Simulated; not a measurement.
## TaN/AlN/NbN: conductance against the thickness of the layer

Wanted: T(E), the conductance and its decay constant for TaN/AlN/NbN. The lower electrode is TaN rock salt(111), the upper one NbN rock salt(111); the barrier is AlN zinc blende(111) (whole bilayers). In the first transport cell, after relaxation, the nearest pair of electrode and barrier is Ta–N at 2.07 Å, along the normal, at the lower face and N–Al at 1.89 Å, along the normal, at the upper one. All share a net of side 3.118 Å, which strains the lower electrode by -0.2 %, the upper one by -0.2 % and the barrier by +0.2 %, against typed lattice constants near PBE's. The first steps treat the bulk electrodes alone.

Method: PBE DFT, plane waves, PAW files, in the first sound run; inputs show where later runs differ.

## (1) Starting point

It takes space group R-3m (No. 166, trigonal). Conventional cell: a = 3.118 Å, b = 3.118 Å, c = 7.668 Å, α = 90.00°, β = 90.00°, γ = 120.00°. Nearest to Ta lie 6 N at 2.21 Å. Nearest to N lie 6 Ta at 2.21 Å. Farther neighbours and most contacts between anions are not listed.

## (2) The strained electrode, electrode TaN rock salt(111)

The electrode is held to the junction's net and relaxed along the normal; its spacing is used for the ideal lead layers.

The input, input.yaml:

```yaml
crystal:
  lattice:
    - [3.118, 0.0, 0.0]
    - [-1.559, 2.700267209, 0.0]
    - [0.0, 0.0, 7.6683734555]
  atoms:
    - { symbol: Ta, position: [0.0, 0.0, 0.0] }
    - { symbol: "N", position: [0.3333333333, 0.6666666667, 0.1666666667] }
    - { symbol: Ta, position: [0.6666666667, 0.3333333333, 0.3333333333] }
    - { symbol: "N", position: [0.0, 0.0, 0.5] }
    - { symbol: Ta, position: [0.3333333333, 0.6666666667, 0.6666666667] }
    - { symbol: "N", position: [0.6666666667, 0.3333333333, 0.8333333333] }
kpoints:
  mp_grid: { grid: [12, 12, 4] }
scf:
  occupations: { method: fermi_dirac, width: 0.1 }
  max_iter: 150
hamiltonian:
  xc: pbe
relax:
  f_tol: 0.01
  max_steps: 40
  cell: { fix: [a, b, angles] }
```

Started as:

```sh
$ dft run input.yaml --threads 4 --pin off --max-ram 12288MiB --backend cpu --events-out ev --progress --plain --runs-dir out
```

Numbers of over 12 decimals in the logs are rounded to 6 here.

Log:

```text
Engine: dft, x86_64-unknown-linux-gnu
Pseudopotentials: kind: paw
Pseudopotential: Ta, paw, valence charge 13, recommended cutoff 420 eV (normal), Ta.paw
Pseudopotential: N, paw, valence charge 5, recommended cutoff 420 eV (normal), N.paw
Functional definition: PBE
  parameter kappa = 0.804
  parameter beta = 0.066725
  exchange = pbe_x(kappa = kappa, mu = beta*pi^2/3)
  correlation = pbe_c(beta = beta)
Crystal: 6 atoms, lattice volume = 64.563 Å³
Basis set: ecut = 420 eV, 1249 PW (Γ), exchange–correlation on 48×48×108 points (8 copies of the dense FFT grid, shifted against one another)
Bands: 33, of which v1, the nominal top of the filled ones, is band 27 counted from 1 (26 counted from 0)
Symmetry: 36 space group operations
Space group: R-3m (ITA 166), of the structure as read, at distance tolerance 4.0e-5 Å
k-points: 69 of 576
Non-local potential: Ta, projectors of the file, l = 0: 3, l = 1: 2, l = 2: 2, l = 3: 1
Non-local potential: N, projectors of the file, l = 0: 2, l = 1: 2, l = 2: 1
PAW form: soft (Blöchl's): semilocal exchange-correlation on the pseudo side does not see the compensation charge
PAW one-centre angular grid: Ta, 590 points (default); XC on 64 Gauss nodes
PAW one-centre angular grid: N, 110 points (default); XC on 64 Gauss nodes
Initial density: superposition of atomic densities (neutral atoms: chi_scale 0, normalization atom), corrected by the library's trained network
Initial wavefunctions: pseudopotential atomic-orbital guess
Functional: x = pbe(κ = 0.804, μ = 0.219515), c = pbe(β = 0.066725)
SCF iter   1: F=—  HF=-30953.795705 eV  |F-HF|=—  |Δ(HF+E_count)|=         —  Δρ=1.79e-3  dr2=1.06e-3  ethr=1.77e-3  ⟨swp⟩=5.4  Hψ=20047  notcnv=0  defer=13
automatic band count: the SCF goes on with 39 bands, as 33 were too few: the levels above may hold too much charge
preconditioner: auto → Kerker (q_TF=auto, 2.648 Å⁻¹)  [metal: Δε(μ)=0.060 eV  Ē_g=10.891 eV  σ=0.100 eV  W_gap=0.15  n_scr=24 (ndim 8)  ℏωp=25.3 eV  f_vac=0.000  D(μ)=2.43/eV (n_scr^D=24)]
SCF iter   2: F=—  HF=-30953.795613 eV  |F-HF|=—  |Δ(HF+E_count)|=   9.23e-5  Δρ=9.59e-4  dr2=2.23e-4  ethr=1.96e-6  ⟨swp⟩=2.0  Hψ=5103  notcnv=0  defer=11
SCF iter   3: F=—  HF=-30953.795971 eV  |F-HF|=—  |Δ(HF+E_count)|=   3.58e-4  Δρ=1.83e-4  dr2=1.60e-5  ethr=4.14e-7  ⟨swp⟩=2.0  Hψ=3437  notcnv=0  defer=11
SCF iter   4: F=—  HF=-30953.796010 eV  |F-HF|=—  |Δ(HF+E_count)|=   3.94e-5  Δρ=5.17e-5  dr2=1.15e-6  ethr=2.96e-8  ⟨swp⟩=2.3  Hψ=3473  notcnv=0  defer=11
iter 5 did not close the SCF: its close was put off for the readings that it lacked (scf_convergence_deferred on its scf_iter line)
SCF iter   5: F=-30953.796010 eV  HF=-30953.796010 eV  |F-HF|=8.79e-9  |Δ(HF+E_count)|=   1.59e-7  Δρ=6.35e-6  dr2=1.27e-8  ethr=2.13e-9  ⟨swp⟩=3.0  Hψ=4757  notcnv=0  defer=11
SCF iter   6: F=-30953.796010 eV  HF=-30953.796010 eV  |F-HF|=1.20e-10  |Δ(HF+E_count)|=   1.06e-8  Δρ=1.07e-6  dr2=3.01e-10  ethr=2.36e-11  ⟨swp⟩=2.0  Hψ=7714  notcnv=0
SCF 1 converged in 6 iterations: F = -30953.796010 eV  dr2 = 3.01e-10
  greatest PAW one-centre occupation: 0.999 electrons in one spin orbital (limit 2), on the Ta atom at site 4 (counted from 0), in its partial waves of l = 0
relax step   1: F+E_penalty+E_count = -30953.79601047 eV  Δ(F+E_penalty+E_count) = +0.000e0 eV  max|allowed force component| = 1.478e-26 eV/Å  Δτ_max = 0.0000 Å  P = +0.456 GPa  Ω = 64.563 Å³  fix = [a, b, alpha, beta, gamma]  reactions: a +0.889, b +0.889 GPa  (6 SCF iters, dr2 threshold 1.00e-7 eV, accepted)
Crystal: 6 atoms, lattice volume = 64.478 Å³
Bands: 39, of which v1, the nominal top of the filled ones, is band 27 counted from 1 (26 counted from 0)
Initial density: handed on by an earlier stage of this run
Initial wavefunctions: those handed on with the density
iter 1 solved again at ethr=8.85e-8 eV; its pass at ethr=3.10e-3 eV (dr2=4.78e-5 eV) is discarded
SCF iter   1: F=—  HF=-30953.796307 eV  |F-HF|=—  |Δ(HF+E_count)|=         —  Δρ=2.78e-4  dr2=5.05e-5  ethr=8.85e-8  ⟨swp⟩=2.4  Hψ=10917  notcnv=0
preconditioner: auto → Kerker (q_TF=auto, 2.649 Å⁻¹)  [metal: Δε(μ)=0.056 eV  Ē_g=10.910 eV  σ=0.100 eV  W_gap=0.14  n_scr=24 (ndim 8)  ℏωp=25.3 eV  f_vac=0.000  D(μ)=2.42/eV (n_scr^D=24)]
SCF iter   2: F=—  HF=-30953.796349 eV  |F-HF|=—  |Δ(HF+E_count)|=   4.18e-5  Δρ=1.34e-4  dr2=1.31e-5  ethr=8.85e-8  ⟨swp⟩=1.7  Hψ=2782  notcnv=0
SCF iter   3: F=—  HF=-30953.796344 eV  |F-HF|=—  |Δ(HF+E_count)|=   4.23e-6  Δρ=2.72e-5  dr2=6.17e-7  ethr=2.42e-8  ⟨swp⟩=2.4  Hψ=3360  notcnv=0
iter 4 did not close the SCF: its close was put off for the readings that it lacked (scf_convergence_deferred on its scf_iter line)
SCF iter   4: F=-30953.796344 eV  HF=-30953.796344 eV  |F-HF|=6.07e-9  |Δ(HF+E_count)|=   1.83e-7  Δρ=6.52e-6  dr2=1.65e-8  ethr=1.14e-9  ⟨swp⟩=2.4  Hψ=3787  notcnv=0
iter 5 did not close the SCF: its close was put off for the readings that it lacked (scf_convergence_deferred on its scf_iter line)
SCF iter   5: F=-30953.796344 eV  HF=-30953.796344 eV  |F-HF|=5.09e-11  |Δ(HF+E_count)|=  8.91e-10  Δρ=8.18e-7  dr2=2.85e-10  ethr=3.06e-11  ⟨swp⟩=2.2  Hψ=3634  notcnv=0
SCF iter   6: F=-30953.796344 eV  HF=-30953.796344 eV  |F-HF|=7.28e-12  |Δ(HF+E_count)|=  3.27e-11  Δρ=8.22e-8  dr2=2.96e-12  ethr=1.00e-12  ⟨swp⟩=1.0  Hψ=6317  notcnv=0
SCF 2 converged in 6 iterations: F = -30953.796344 eV  dr2 = 2.96e-12
relax step   2: F+E_penalty+E_count = -30953.79634411 eV  Δ(F+E_penalty+E_count) = -3.336e-4 eV  max|allowed force component| = 3.687e-26 eV/Å  Δτ_max = 0.0000 Å  P = +0.897 GPa  Ω = 64.478 Å³  energy of the carried Pulay correction = +2.656e-4 eV  fix = [a, b, alpha, beta, gamma]  reactions: a +1.268, b +1.268 GPa  (6 SCF iters, dr2 threshold 4.20e-7 eV, accepted)
Crystal: 6 atoms, lattice volume = 64.502 Å³
iter 1 solved again at ethr=6.70e-9 eV; its pass at ethr=3.10e-3 eV (dr2=3.62e-6 eV) is discarded
SCF iter   1: F=—  HF=-30953.796232 eV  |F-HF|=—  |Δ(HF+E_count)|=         —  Δρ=7.63e-5  dr2=3.81e-6  ethr=6.70e-9  ⟨swp⟩=2.4  Hψ=10836  notcnv=0
preconditioner: auto → Kerker (q_TF=auto, 2.649 Å⁻¹)  [metal: Δε(μ)=0.057 eV  Ē_g=10.905 eV  σ=0.100 eV  W_gap=0.14  n_scr=24 (ndim 8)  ℏωp=25.3 eV  f_vac=0.000  D(μ)=2.42/eV (n_scr^D=24)]
SCF iter   2: F=—  HF=-30953.796283 eV  |F-HF|=—  |Δ(HF+E_count)|=   5.11e-5  Δρ=3.70e-5  dr2=9.91e-7  ethr=6.70e-9  ⟨swp⟩=1.9  Hψ=2949  notcnv=0
iter 3 did not close the SCF: its close was put off for the readings that it lacked (scf_convergence_deferred on its scf_iter line)
SCF iter   3: F=-30953.796283 eV  HF=-30953.796283 eV  |F-HF|=2.15e-8  |Δ(HF+E_count)|=   3.13e-7  Δρ=7.13e-6  dr2=4.17e-8  ethr=1.84e-9  ⟨swp⟩=2.3  Hψ=3264  notcnv=0
iter 4 did not close the SCF: its close was put off for the readings that it lacked (scf_convergence_deferred on its scf_iter line)
SCF iter   4: F=-30953.796283 eV  HF=-30953.796283 eV  |F-HF|=3.09e-10  |Δ(HF+E_count)|=   1.27e-8  Δρ=1.61e-6  dr2=1.02e-9  ethr=7.73e-11  ⟨swp⟩=2.3  Hψ=3627  notcnv=0
iter 5 did not close the SCF: its close was put off for the readings that it lacked (scf_convergence_deferred on its scf_iter line)
SCF iter   5: F=-30953.796283 eV  HF=-30953.796283 eV  |F-HF|=1.09e-11  |Δ(HF+E_count)|=  2.18e-11  Δρ=1.98e-7  dr2=1.48e-11  ethr=1.88e-12  ⟨swp⟩=2.3  Hψ=3686  notcnv=0
SCF iter   6: F=-30953.796283 eV  HF=-30953.796283 eV  |F-HF|=1.09e-11  |Δ(HF+E_count)|=  1.09e-11  Δρ=2.20e-8  dr2=2.51e-13  ethr=1.00e-12  ⟨swp⟩=1.0  Hψ=5658  notcnv=0
SCF 3 converged in 6 iterations: F = -30953.796283 eV  dr2 = 2.51e-13
relax step   3: F+E_penalty+E_count = -30953.79628264 eV  Δ(F+E_penalty+E_count) = +6.147e-5 eV  max|allowed force component| = 2.643e-27 eV/Å  Δτ_max = 0.0000 Å  P = +0.776 GPa  Ω = 64.502 Å³  energy of the carried Pulay correction = +1.930e-4 eV  fix = [a, b, alpha, beta, gamma]  reactions: a +1.164, b +1.164 GPa  (6 SCF iters, dr2 threshold 5.94e-8 eV, accepted)
Initial wavefunctions: pseudopotential atomic-orbital guess (no wavefunctions were taken with the density)
iter 1 solved again at ethr=4.77e-8 eV; its pass at ethr=3.10e-3 eV (dr2=2.58e-5 eV) is discarded
SCF iter   1: F=—  HF=-30953.796059 eV  |F-HF|=—  |Δ(HF+E_count)|=         —  Δρ=5.57e-6  dr2=2.79e-9  ethr=4.77e-8  ⟨swp⟩=3.2  Hψ=17394  notcnv=0
eigensolver tolerance schedule: the retry pair's looser diagonalisation over-reported the residual by 9241.70 of it (diagonalisation noise at 0.17 of the residual, at the tolerance the schedule requests for it); recorded, not acted on — ethr = c·dr2/N_el stays at c = 1.0e-1
SCF iter   2: F=—  HF=-30953.796112 eV  |F-HF|=—  |Δ(HF+E_count)|=   5.29e-5  Δρ=3.20e-6  dr2=8.04e-10  ethr=5.16e-12  ⟨swp⟩=3.0  Hψ=5533  notcnv=0
iter 3 did not close the SCF: its close was put off for the readings that it lacked (scf_convergence_deferred on its scf_iter line)
SCF iter   3: F=-30953.796112 eV  HF=-30953.796112 eV  |F-HF|=1.09e-11  |Δ(HF+E_count)|=   2.00e-9  Δρ=3.93e-7  dr2=3.81e-11  ethr=1.49e-12  ⟨swp⟩=2.0  Hψ=3731  notcnv=0
iter 4 did not close the SCF: its close was put off for the readings that it lacked (scf_convergence_deferred on its scf_iter line)
SCF iter   4: F=-30953.796112 eV  HF=-30953.796112 eV  |F-HF|=7.28e-12  |Δ(HF+E_count)|=  7.28e-12  Δρ=1.41e-7  dr2=3.83e-12  ethr=1.00e-12  ⟨swp⟩=1.0  Hψ=2691  notcnv=0
iter 5 did not close the SCF: its close was put off for the readings that it lacked (scf_convergence_deferred on its scf_iter line)
SCF iter   5: F=-30953.796112 eV  HF=-30953.796112 eV  |F-HF|=7.28e-12  |Δ(HF+E_count)|=  3.64e-12  Δρ=2.06e-8  dr2=1.19e-13  ethr=1.00e-12  ⟨swp⟩=1.0  Hψ=2691  notcnv=0
iter 6 did not close the SCF: its close was put off for the readings that it lacked (scf_convergence_deferred on its scf_iter line)
SCF iter   6: F=-30953.796112 eV  HF=-30953.796112 eV  |F-HF|=1.09e-11  |Δ(HF+E_count)|=  1.09e-11  Δρ=4.15e-9  dr2=5.81e-15  ethr=1.00e-12  ⟨swp⟩=1.0  Hψ=2691  notcnv=0
SCF iter   7: F=-30953.796112 eV  HF=-30953.796112 eV  |F-HF|=7.28e-12  |Δ(HF+E_count)|=    0.00e0  Δρ=3.30e-10  dr2=4.78e-17  ethr=1.00e-12  ⟨swp⟩=1.0  Hψ=5658  notcnv=0
SCF 4 converged in 7 iterations: F = -30953.796112 eV  dr2 = 4.78e-17
relax step   4: F+E_penalty+E_count = -30953.79611182 eV  Δ(F+E_penalty+E_count) = +1.708e-4 eV  max|allowed force component| = 9.439e-29 eV/Å  Δτ_max = 0.0000 Å  P = +0.772 GPa  Ω = 64.502 Å³  fix = [a, b, alpha, beta, gamma]  reactions: a +1.162, b +1.162 GPa  stress off target by 8.92e-3 GPa on what of the cell is left free  SCF on the basis re-selected at this cell (its energy is not comparable with the rows above)  (7 SCF iters)
basis re-selected at this cell: Δ(F+E_penalty+E_count) = +1.708e-4 eV, ΔP = -0.005 GPa vs the last step (what re-selecting the basis moved, of the pressure what is left beyond the Pulay correction that the steps carried, after the strain that the cell walked since its last selection, with what the two solves' SCF thresholds leave and, on support functions, any second-order correction that the steps lacked; it is no m [...]
SCF converged after 7 iterations
Free energy (F): -30953.796112 eV
Harris-Foulkes:  -30953.796112 eV  (|F-HF|=7.28e-12)
Internal energy: -30953.715276 eV  (E = F + TS)
E sigma→0 (E₀):  -30953.755694 eV
Entropy (-TS):   -0.080836 eV (-13.473 meV/atom)
Fermi energy:    21.437482 eV
--- Per-component energies (eV) ---
  E_band       = -145.031574
  E_kinetic    = 1501.751564
  E_local      = -1772.132508  (includes V_loc(G=0)·N_el)
  E_nonlocal   = 179.555657
  E_hartree    = 595.554803
  E_xc         = -840.016705
  E_vxc        = -847.463210  (∫ρ·V_xc dr)
  E_paw        = -25572.751515  (= ΣΔE_a)
  E_vpaw       = -397.853146  (= ΣTr[D̂ρ^β])
  E_aug_tail   = 0.000463  (compensation charges beyond the density's cutoff)
  E_ewald      = -5045.677035
  E_smearing   = -0.080836  (= −TS)
  E_closure    = 0.000000  (closes the sum)
  Σ components = -30953.796112   (vs F -30953.796112, Δ=0.00e0)
--- Forces (eV/Å), atoms counted from 1 ---
  atom   1  Ta     0.00000000     0.00000000    -0.00000000
  atom   2  N     -0.00000000     0.00000000     0.00000000
  atom   3  Ta     0.00000000     0.00000000     0.00000000
  atom   4  N     -0.00000000     0.00000000     0.00000000
  atom   5  Ta     0.00000000     0.00000000     0.00000000
  atom   6  N     -0.00000000    -0.00000000    -0.00000000
  max |Σ_I F_I| component: 9.51e-29 eV/Å
--- Stress (GPa, compression-positive) ---
        1.161823       0.000000      -0.000000
        0.000000       1.161823      -0.000000
       -0.000000      -0.000000      -0.008919
  P = ⅓ Tr σ = 0.7716 GPa (7.716 kbar)
--- Relaxed structure (3 steps of the walk, 3 accepted, 1 SCFs on fresh bases) ---
  F+E_penalty+E_count = -30953.79611182 eV   max|allowed force component| = 9.439e-29 eV/Å   (the final SCF, on the basis selected at the relaxed cell)
  cell:  # Å, volume = 64.5016 Å³
    - [3.118000, 0, 0]
    - [-1.559000, 2.700267, 0]
    - [0, 0, 7.661042]
  atoms:
    - { symbol: Ta, position: [0, 0, 0] }
    - { symbol: N, position: [0.333333, 0.666667, 0.166667] }
    - { symbol: Ta, position: [0.666667, 0.333333, 0.333333] }
    - { symbol: N, position: [0, 0, 0.5] }
    - { symbol: Ta, position: [0.333333, 0.666667, 0.666667] }
    - { symbol: N, position: [0.666667, 0.333333, 0.833333] }
```

Run time: 17 s. Hardware: 4 threads of Intel Xeon Platinum 8259CL at 2.50GHz (Skylake/Cascade Lake), shared host; peak memory 0.55 GiB.

Little changed from the start: no atom moved by 0.005 Å and no cell edge by 0.1 %.

This step gave:

* free energy: -30953.7961 eV
* Fermi energy: 21.44 eV
* pressure: 0.7716 GPa

[end of part 1 of 7]

[Logs are printed without paths, hosts, clocks, repeated set-up lines and the standing remarks that a program may print on its own settings, such as how far it seeks lower states.]

[Hosts, paths, dates, database ids (printed as entryN), source tags and the programs' standing remarks are cut or masked in the printed files.]
